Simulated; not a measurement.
**Ga2Se2 bilayer (AA') in a perpendicular field**

Aim: how the Ga2Se2 bilayer (AA') screens a field along its normal, and what the field does to its bands. A positive field points along +c.

Main program and level: unnamed code; plane-wave DFT, PBE-D3(BJ), built-in PAW, in the first sound run; inputs show where later runs differ.

### 1. Set-up

The cell holds 8 atoms: 4 Se and 4 Ga. Cell: a = 3.822 Å, b = 3.822 Å, c = 30.238 Å, α = 90.0°, β = 90.0°, γ = 120.0°. Regions: layer 1: Ga2Se2, 4 atoms (2 Se and 2 Ga); layer 2: Ga2Se2, 4 atoms (2 Se and 2 Ga). Vacuum lies along c.

### 2. Relaxing the slab

The starting cell is a guess, so the in-plane lattice and the atoms are relaxed first, with the slab cut off from its images along the normal. The program lengthens the vector along the normal by itself, so c and the volume that it reports differ from the typed ones.

The input, input.yaml:

```yaml
crystal:
  lattice:
    - [3.822, 0.0, 0.0]
    - [-1.911, 3.3099490933, 0.0]
    - [0.0, 0.0, 30.2382099526]
  atoms:
    - { symbol: Se, position: [0.3333333333, 0.6666666667, 0.2976366661] }
    - { symbol: Ga, position: [0.0, 0.0, 0.3328422054] }
    - { symbol: Ga, position: [0.0, 0.0, 0.4135348127] }
    - { symbol: Se, position: [0.3333333333, 0.6666666667, 0.4487403519] }
    - { symbol: Se, position: [0.0, 0.0, 0.5512596481] }
    - { symbol: Ga, position: [0.3333333333, 0.6666666667, 0.5864651873] }
    - { symbol: Ga, position: [0.3333333333, 0.6666666667, 0.6671577946] }
    - { symbol: Se, position: [0.0, 0.0, 0.7023633339] }
  periodic: [true, true, false]
kpoints:
  mp_grid: { grid: [12, 12, 1] }
hamiltonian:
  xc: pbe
  dispersion: d3bj
scf:
  occupations: { method: fermi_dirac, width: 0.05 }
  convergence: { dr2_threshold: 1.0e-09 }
relax:
  f_tol: 0.004
  max_steps: 90
  cell: {}
output:
  write_potential: true
  write_density: true
  volumetric_format: npy
```

Launch:

```bash
$ dft run input.yaml --threads 8 --pin off --max-ram 12288MiB --backend cpu --events-out ev --progress --plain --runs-dir out
```

Numbers of over 12 decimals in the logs are rounded to 6 here.

The program printed:

```text
Warning: crystal.periodic: the lattice vector that does not repeat stood 0.000° off the slab's normal, 30.238 Å along it as the deck builds it. The run solves the slab on a vector along the normal, 48.276 Å long, with every atom where it was (on the deck's vector they left 18.00 Å outside them, and the widest stretch free of ions among them is 3.10 Å). A fractional position that the run reports is one of the run's ce [...]
Warning: relax.cell: scf.convergence.dr2_threshold = 1e-9 eV is looser than the 1.6176715018e-10 eV advised for a relaxation that steers and ends on the stress (1e-10 eV for each atom of the cell: 8, times the square of relax.cell.stress_2d_tol = 0.05 N/m over 22.2 Å (the atoms' height at the walk's start and 5 Å past either face), 2.248e-2 GPa, over a crystal's default 0.05). What an SCF threshold leaves in a stress goes as its square root, and in the free energy as the threshold itself, and one threshold admits the most on a small cell: [figures from the program's tests cut] Set scf.convergence.dr2_threshold to 1.6176715018e-10 eV or tighter. [rest of the remark cut]
crystal.periodic: the lattice vector that does not repeat stood 0.000° off the slab's normal, 30.238 Å along it as the deck builds it. The run solves the slab on a vector along the normal, 48.276 Å long, with every atom where it was (on the deck's vector they left 18.00 Å outside them, and the widest stretch free of ions among them is 3.10 Å). A fractional position that the run reports is one of the run's cell, which [...]
Engine: dft, aarch64-unknown-linux-gnu
Pseudopotentials: kind: paw
Pseudopotential: Se, paw, valence charge 16, recommended cutoff 420 eV (normal), Se.paw
Pseudopotential: Ga, paw, valence charge 13, recommended cutoff 420 eV (normal), Ga.paw
Functional definition: PBE
  parameter kappa = 0.804
  parameter beta = 0.066725
  exchange = pbe_x(kappa = kappa, mu = beta*pi^2/3)
  correlation = pbe_c(beta = beta)
Crystal: 8 atoms, lattice volume = 610.727 Å³
Basis set: ecut = 420 eV, 11921 PW (Γ), exchange–correlation on 54×54×648 points (8 copies of the dense FFT grid, shifted against one another)
Bands: 70, of which v1, the nominal top of the filled ones, is band 58 counted from 1 (57 counted from 0)
Symmetry: 12 space group operations
Space group: P-3m1 (ITA 164), of the structure as read, at distance tolerance 8.5e-5 Å
k-points: 19 of 144
Non-local potential: Se, projectors of the file, l = 0: 2, l = 1: 2, l = 2: 3, l = 3: 1
Non-local potential: Ga, projectors of the file, l = 0: 2, l = 1: 2, l = 2: 3, l = 3: 1
PAW form: soft (Blöchl's): semilocal exchange-correlation on the pseudo side does not see the compensation charge
PAW one-centre angular grid: Se, 590 points (default); XC on 64 Gauss nodes
PAW one-centre angular grid: Ga, 590 points (default); XC on 64 Gauss nodes
Initial density: superposition of atomic densities (neutral atoms: chi_scale 0, normalization atom), corrected by the library's trained network
Initial wavefunctions: pseudopotential atomic-orbital guess
Functional: x = pbe(κ = 0.804, μ = 0.219515), c = pbe(β = 0.066725)
SCF iter   1: F=—  HF=-37014.960460 eV  |F-HF|=—  |Δ(HF+E_count)|=         —  Δρ=9.73e-4  dr2=8.47e-3  ethr=1.77e-3  ⟨swp⟩=9.5  Hψ=6397  notcnv=0  defer=20
preconditioner: auto → Resta (q_TF=auto, 2.069 Å⁻¹)  ε∞=1.8  [insulator: Δε(μ)=0.937 eV  Ē_g=14.601 eV  σ=0.050 eV  W_gap=1.00  n_scr=108 (ndim 8)  ℏωp=13.1 eV  f_vac=0.678  D(μ)=0.00/eV (n_scr^D=0)  ε∞_Penn≈1.8  vacuum switching on, ρ_ref=1.5e-2 e/Å³]
SCF iter   2: F=—  HF=-37014.960235 eV  |F-HF|=—  |Δ(HF+E_count)|=   2.25e-4  Δρ=4.92e-4  dr2=8.38e-3  ethr=7.30e-6  ⟨swp⟩=3.6  Hψ=3281  notcnv=0  defer=92
SCF iter   3: F=—  HF=-37014.959620 eV  |F-HF|=—  |Δ(HF+E_count)|=   6.15e-4  Δρ=3.49e-4  dr2=1.93e-3  ethr=7.22e-6  ⟨swp⟩=2.1  Hψ=1475  notcnv=0  defer=92
SCF iter   4: F=—  HF=-37014.959756 eV  |F-HF|=—  |Δ(HF+E_count)|=   1.36e-4  Δρ=1.64e-4  dr2=2.36e-4  ethr=1.67e-6  ⟨swp⟩=3.3  Hψ=1865  notcnv=0  defer=92
SCF iter   5: F=—  HF=-37014.959800 eV  |F-HF|=—  |Δ(HF+E_count)|=   4.35e-5  Δρ=6.13e-5  dr2=2.11e-5  ethr=2.03e-7  ⟨swp⟩=2.7  Hψ=1951  notcnv=0  defer=92
SCF iter   6: F=—  HF=-37014.959819 eV  |F-HF|=—  |Δ(HF+E_count)|=   1.91e-5  Δρ=1.85e-5  dr2=2.91e-6  ethr=1.82e-8  ⟨swp⟩=3.5  Hψ=2838  notcnv=0  defer=92
SCF iter   7: F=—  HF=-37014.959926 eV  |F-HF|=—  |Δ(HF+E_count)|=   1.07e-4  Δρ=6.86e-6  dr2=3.09e-7  ethr=2.51e-9  ⟨swp⟩=2.5  Hψ=2177  notcnv=0  defer=98
SCF iter   8: F=—  HF=-37014.959926 eV  |F-HF|=—  |Δ(HF+E_count)|=   3.93e-7  Δρ=2.78e-6  dr2=4.61e-8  ethr=2.66e-10  ⟨swp⟩=2.9  Hψ=2259  notcnv=0  defer=98
SCF iter   9: F=—  HF=-37014.959926 eV  |F-HF|=—  |Δ(HF+E_count)|=   6.24e-8  Δρ=7.22e-7  dr2=3.09e-9  ethr=3.98e-11  ⟨swp⟩=2.8  Hψ=2583  notcnv=0  defer=102
SCF iter  10: F=-37014.959926 eV  HF=-37014.959926 eV  |F-HF|=6.69e-10  |Δ(HF+E_count)|=   1.16e-8  Δρ=1.80e-7  dr2=1.52e-10  ethr=1.00e-12  ⟨swp⟩=10.2  Hψ=9657  notcnv=0
SCF 1 converged in 10 iterations: F = -37014.959926 eV  dr2 = 1.52e-10
  greatest PAW one-centre occupation: 1.000 electrons in one spin orbital (limit 2), on the Se atom at site 4 (counted from 0), in its partial waves of l = 2
relax step   1: F+E_penalty+E_count = -37014.95992636 eV  Δ(F+E_penalty+E_count) = +0.000e0 eV  max|allowed force component| = 6.782e-1 eV/Å  Δτ_max = 0.0000 Å  P = +1.101 N/m  Ω = 610.727 Å³  fix = [c, alpha, beta]  reactions: c +0.000 N/m  (10 SCF iters, accepted)
Crystal: 8 atoms, lattice volume = 591.167 Å³
Basis set: ecut = 420 eV, 11609 PW (Γ), exchange–correlation on 54×54×648 points (8 copies of the dense FFT grid, shifted against one another)
Initial density: handed on by an earlier stage of this run
Initial wavefunctions: those handed on with the density
iter 1 solved again at ethr=1.07e-4 eV; its pass at ethr=3.10e-3 eV (dr2=1.24e-1 eV) is discarded
SCF iter   1: F=—  HF=-37015.103254 eV  |F-HF|=—  |Δ(HF+E_count)|=         —  Δρ=4.17e-3  dr2=1.25e-1  ethr=1.07e-4  ⟨swp⟩=3.5  Hψ=7165  notcnv=0
preconditioner: auto → Resta (q_TF=auto, 2.080 Å⁻¹)  ε∞=1.8  [insulator: Δε(μ)=1.482 eV  Ē_g=14.475 eV  σ=0.050 eV  W_gap=1.00  n_scr=96 (ndim 8)  ℏωp=13.3 eV  f_vac=0.668  D(μ)=0.00/eV (n_scr^D=0)  ε∞_Penn≈1.8  vacuum switching on, ρ_ref=1.5e-2 e/Å³]
SCF iter   2: F=—  HF=-37015.079088 eV  |F-HF|=—  |Δ(HF+E_count)|=   2.42e-2  Δρ=1.99e-3  dr2=3.81e-2  ethr=1.07e-4  ⟨swp⟩=3.7  Hψ=2206  notcnv=0
SCF iter   3: F=—  HF=-37015.077862 eV  |F-HF|=—  |Δ(HF+E_count)|=   1.23e-3  Δρ=1.27e-3  dr2=3.99e-2  ethr=3.29e-5  ⟨swp⟩=3.9  Hψ=2600  notcnv=0  defer=6
[...]
SCF iter   6: F=—  HF=-37015.110023 eV  |F-HF|=—  |Δ(HF+E_count)|=   6.29e-5  Δρ=4.10e-5  dr2=2.50e-5  ethr=8.48e-8  ⟨swp⟩=2.7  Hψ=2344  notcnv=0  defer=97
SCF iter   7: F=—  HF=-37015.110019 eV  |F-HF|=—  |Δ(HF+E_count)|=   3.41e-6  Δρ=1.04e-5  dr2=1.19e-6  ethr=2.16e-8  ⟨swp⟩=3.7  Hψ=2592  notcnv=0  defer=97
SCF iter   8: F=—  HF=-37015.110128 eV  |F-HF|=—  |Δ(HF+E_count)|=   1.09e-4  Δρ=5.51e-6  dr2=2.34e-7  ethr=1.02e-9  ⟨swp⟩=2.9  Hψ=2630  notcnv=0  defer=97
SCF iter   9: F=—  HF=-37015.110129 eV  |F-HF|=—  |Δ(HF+E_count)|=   1.93e-7  Δρ=2.06e-6  dr2=2.57e-8  ethr=2.01e-10  ⟨swp⟩=2.9  Hψ=2493  notcnv=0  defer=97
SCF iter  10: F=—  HF=-37015.110129 eV  |F-HF|=—  |Δ(HF+E_count)|=   4.34e-8  Δρ=7.45e-7  dr2=4.13e-9  ethr=2.22e-11  ⟨swp⟩=2.6  Hψ=2553  notcnv=0  defer=97
SCF iter  11: F=-37015.110129 eV  HF=-37015.110129 eV  |F-HF|=1.67e-10  |Δ(HF+E_count)|=  1.02e-10  Δρ=2.12e-7  dr2=2.45e-10  ethr=1.00e-12  ⟨swp⟩=10.3  Hψ=9299  notcnv=0
SCF 3 converged in 11 iterations: F = -37015.110129 eV  dr2 = 2.45e-10
relax step   3: F+E_penalty+E_count = -37015.11012858 eV  Δ(F+E_penalty+E_count) = -3.617e-2 eV  max|allowed force component| = 8.367e-2 eV/Å  Δτ_max = 0.1925 Å  P = -0.359 N/m  Ω = 595.635 Å³  energy of the carried Pulay correction = +8.967e-4 eV  fix = [c, alpha, beta]  reactions: c -0.000 N/m  (11 SCF iters, accepted)
[...]
relax step   4: F+E_penalty+E_count = -37015.11169693 eV  Δ(F+E_penalty+E_count) = -1.568e-3 eV  max|allowed force component| = 2.855e-2 eV/Å  Δτ_max = 0.0325 Å  P = -0.168 N/m  Ω = 595.316 Å³  energy of the carried Pulay correction = +9.159e-4 eV  fix = [c, alpha, beta]  reactions: c -0.000 N/m  (9 SCF iters, accepted)
[...]
relax step   5: F+E_penalty+E_count = -37015.11127073 eV  Δ(F+E_penalty+E_count) = +4.262e-4 eV  max|allowed force component| = 7.329e-2 eV/Å  Δτ_max = 0.0102 Å  P = -0.137 N/m  Ω = 595.240 Å³  energy of the carried Pulay correction = +9.204e-4 eV  fix = [c, alpha, beta]  (9 SCF iters, rejected (line search))
[...]
relax step   6: F+E_penalty+E_count = -37015.11200455 eV  Δ(F+E_penalty+E_count) = -3.076e-4 eV  max|allowed force component| = 4.905e-3 eV/Å  Δτ_max = 0.0049 Å  P = -0.093 N/m  Ω = 594.715 Å³  energy of the carried Pulay correction = +9.521e-4 eV  fix = [c, alpha, beta]  reactions: c -0.000 N/m  (8 SCF iters, accepted)
[...]
relax step   7: F+E_penalty+E_count = -37015.11209103 eV  Δ(F+E_penalty+E_count) = -8.648e-5 eV  max|allowed force component| = 3.659e-4 eV/Å  Δτ_max = 0.0039 Å  P = -0.005 N/m  Ω = 594.177 Å³  energy of the carried Pulay correction = +9.845e-4 eV  fix = [c, alpha, beta]  reactions: c -0.000 N/m  (8 SCF iters, accepted)
Initial wavefunctions: pseudopotential atomic-orbital guess (no wavefunctions were taken with the density)
iter 1 solved again at ethr=2.97e-7 eV; its pass at ethr=3.10e-3 eV (dr2=3.44e-4 eV) is discarded
SCF iter   1: F=—  HF=-37015.111004 eV  |F-HF|=—  |Δ(HF+E_count)|=         —  Δρ=1.49e-5  dr2=3.96e-7  ethr=2.97e-7  ⟨swp⟩=4.9  Hψ=10977  notcnv=0
SCF iter   2: F=—  HF=-37015.111116 eV  |F-HF|=—  |Δ(HF+E_count)|=   1.12e-4  Δρ=1.52e-5  dr2=5.98e-7  ethr=3.41e-10  ⟨swp⟩=4.2  Hψ=3929  notcnv=0
SCF iter   3: F=—  HF=-37015.111116 eV  |F-HF|=—  |Δ(HF+E_count)|=   8.85e-8  Δρ=3.14e-6  dr2=2.55e-8  ethr=3.41e-10  ⟨swp⟩=2.0  Hψ=2052  notcnv=0
SCF iter   4: F=—  HF=-37015.111116 eV  |F-HF|=—  |Δ(HF+E_count)|=   1.25e-8  Δρ=8.66e-7  dr2=1.98e-8  ethr=2.20e-11  ⟨swp⟩=3.0  Hψ=2666  notcnv=0
SCF iter   5: F=-37015.111116 eV  HF=-37015.111116 eV  |F-HF|=8.22e-10  |Δ(HF+E_count)|=   3.46e-9  Δρ=2.68e-7  dr2=7.74e-10  ethr=1.00e-12  ⟨swp⟩=12.2  Hψ=10693  notcnv=0
SCF 8 converged in 5 iterations: F = -37015.111116 eV  dr2 = 7.74e-10
relax step   8: F+E_penalty+E_count = -37015.11111607 eV  Δ(F+E_penalty+E_count) = +9.750e-4 eV  max|allowed force component| = 3.762e-4 eV/Å  Δτ_max = 0.0000 Å  P = -0.004 N/m  Ω = 594.177 Å³  fix = [c, alpha, beta]  reactions: c -0.000 N/m  stress off target by 4.38e-3 N/m on what of the cell is left free  SCF on the basis re-selected at this cell (its energy is not comparable with the rows above)  (5 SCF iters)
basis re-selected at this cell: Δ(F+E_penalty+E_count) = +9.750e-4 eV, ΔP = +0.001 N/m vs the last step (what re-selecting the basis moved, of the pressure what is left beyond the Pulay correction that the steps carried, after the strain that the cell walked since its last selection, with what the two solves' SCF thresholds leave and, on support functions, any second-order correction that the steps lacked; it is no m [...]
SCF converged after 5 iterations
Free energy (F): -37015.111116 eV
Harris-Foulkes:  -37015.111116 eV  (|F-HF|=8.22e-10)
Internal energy: -37015.111116 eV  (E = F + TS)
E sigma→0 (E₀):  -37015.111116 eV
Entropy (-TS):   -0.000000 eV (-0.000 meV/atom)
Fermi energy:    -4.649149 eV
--- Per-component energies (eV) ---
  E_band       = -3296.329474
  E_kinetic    = 935.172622
  E_local      = -702208.620029  (includes V_loc(G=0)·N_el)
  E_nonlocal   = -684.550282
  E_hartree    = 350026.339406
  E_xc         = -692.399452
  E_vxc        = -623.353749  (∫ρ·V_xc dr)
  E_paw        = -15599.678732  (= ΣΔE_a)
  E_vpaw       = -767.663212  (= ΣTr[D̂ρ^β])
  E_aug_tail   = -0.002790  (compensation charges beyond the density's cutoff)
  E_ewald      = 331210.665164
  E_disp       = -2.037024  (pairwise vdW)
  E_smearing   = -0.000000  (= −TS)
  E_closure    = 0.000000  (closes the sum)
  Σ components = -37015.111116   (vs F -37015.111116, Δ=0.00e0)
--- Forces (eV/Å), atoms counted from 1 ---
  atom   1  Se     0.00000000    -0.00000000     0.00013746
  atom   2  Ga    -0.00000000    -0.00000000     0.00037617
  atom   3  Ga    -0.00000000     0.00000000     0.00032695
  atom   4  Se     0.00000000    -0.00000000     0.00036994
  atom   5  Se    -0.00000000     0.00000000    -0.00036994
  atom   6  Ga     0.00000000    -0.00000000    -0.00032695
  atom   7  Ga     0.00000000     0.00000000    -0.00037617
  atom   8  Se    -0.00000000     0.00000000    -0.00013746
  max |Σ_I F_I| component: 4.63e-18 eV/Å
--- 2D stress c σ (N/m, compression-positive) ---
       -0.004383      -0.000000       0.000000
       -0.000000      -0.004383      -0.000000
        0.000000      -0.000000      -0.000000
  P = ½ c Tr σ = -0.0044 N/m
--- Band table (eV; the first three rows and the last of 19) ---
  k-point 0: bands = [... 54 lower, -6.2643, -6.2157, -6.2157, -5.5182, -3.9394, -3.3960, -2.8395, -2.7801, ... 8 higher]
  k-point 1: bands = [... 54 lower, -6.3719, -6.3160, -6.0757, -5.4686, -3.4234, -3.0248, -2.4095, -2.3429, ... 8 higher]
  k-point 2: bands = [... 54 lower, -6.6390, -6.5696, -6.0171, -5.5563, -2.7847, -2.6431, -2.5005, -2.3132, ... 8 higher]
  k-point 18: bands = [... 54 lower, -7.4588, -7.4588, -7.1209, -7.1209, -3.4138, -3.1034, -2.4786, -2.4786, ... 8 higher]
  the weakly bound empty levels are not read free of the cell's end (no_gap_told)
--- Relaxed structure (7 steps of the walk, 6 accepted, 1 SCFs on fresh bases) ---
  F+E_penalty+E_count = -37015.11111607 eV   max|allowed force component| = 3.762e-4 eV/Å   (the final SCF, on the basis selected at the relaxed cell)
  cell:  # Å, volume = 594.1770 Å³
    - [3.769859, 0.0, 0]
    - [-1.884929, 3.264793, 0]
    - [0, 0, 48.276420]
  atoms:
    - { symbol: Se, position: [0.333333, 0.666667, 0.180598] }
    - { symbol: Ga, position: [-3.328076960155379e-17, -4.625929269486897e-17, 0.205065] }
    - { symbol: Ga, position: [-3.311623566537034e-17, -4.625929269486897e-17, 0.255709] }
    - { symbol: Se, position: [0.333333, 0.666667, 0.280128] }
    - { symbol: Se, position: [-2.622874020739094e-17, -4.625929269486897e-17, 0.346228] }
    - { symbol: Ga, position: [0.333333, 0.666667, 0.370646] }
    - { symbol: Ga, position: [0.333333, 0.666667, 0.421290] }
    - { symbol: Se, position: [-1.8317993557882946e-17, -4.625929269486897e-17, 0.445757] }
```

It took 55 s on 8 threads of Arm Neoverse V2, shared host; peak memory 2.4 GiB; 7.1 min of CPU time.

Relaxation path:

```csv
step,energy less that of the first step (eV),largest force component (eV/Å),volume (Å³)
1,0.0000,0.6782,610.73
2,-0.1140,0.3594,591.17
3,-0.1502,0.0837,595.64
4,-0.1518,0.0285,595.32
5,-0.1513,0.0733,595.24
6,-0.1521,0.0049,594.71
7,-0.1522,0.0004,594.18
8*,-0.1512,0.0004,594.18
```

Relaxation steps marked * repeat the geometry before them on a plane-wave basis chosen anew for their cell, so energy and pressure can jump there. Relaxation step 5 was tried and not accepted.

Forces are held to the 12 operations that the run works with; a distortion that breaks them can't arise in this run.

```csv
cell as run,before,after,change
a (Å),3.822,3.770,-1.4 %
b (Å),3.822,3.770,-1.4 %
```

The atoms that moved most (Å, along periodic axes as changes of fractional coordinates times the final cell, across vacuum about the mean position):

| atom | dx | dy | dz | length |
| --- | --- | --- | --- | --- |
| Se8 | 0.000 | 0.000 | 0.281 | 0.281 |
| Se1 | 0.000 | 0.000 | -0.281 | 0.281 |
| Ga7 | 0.000 | 0.000 | 0.165 | 0.165 |
| Ga2 | 0.000 | 0.000 | -0.165 | 0.165 |
| Ga6 | 0.000 | 0.000 | 0.160 | 0.160 |
| Ga3 | 0.000 | 0.000 | -0.160 | 0.160 |
| Se4 | 0.000 | 0.000 | -0.046 | 0.046 |
| Se5 | 0.000 | 0.000 | 0.046 | 0.046 |

The lattice constant a goes from 3.822 to 3.770 Å.

(Continued in part 2 of 4.)

[Logs are printed without paths, hosts, clocks, repeated set-up lines and the standing remarks that a program may print on its own settings, such as how far it seeks lower states.]

[Hosts, paths, dates, database ids (printed as entryN), source tags and the programs' standing remarks are cut or masked in the printed files.]

[Maps of the electrostatic potential energy from the program leave out the sawtooth potential of an applied field or a dipole correction, so their vacuum need not be flat; planar profiles and work functions include it.]
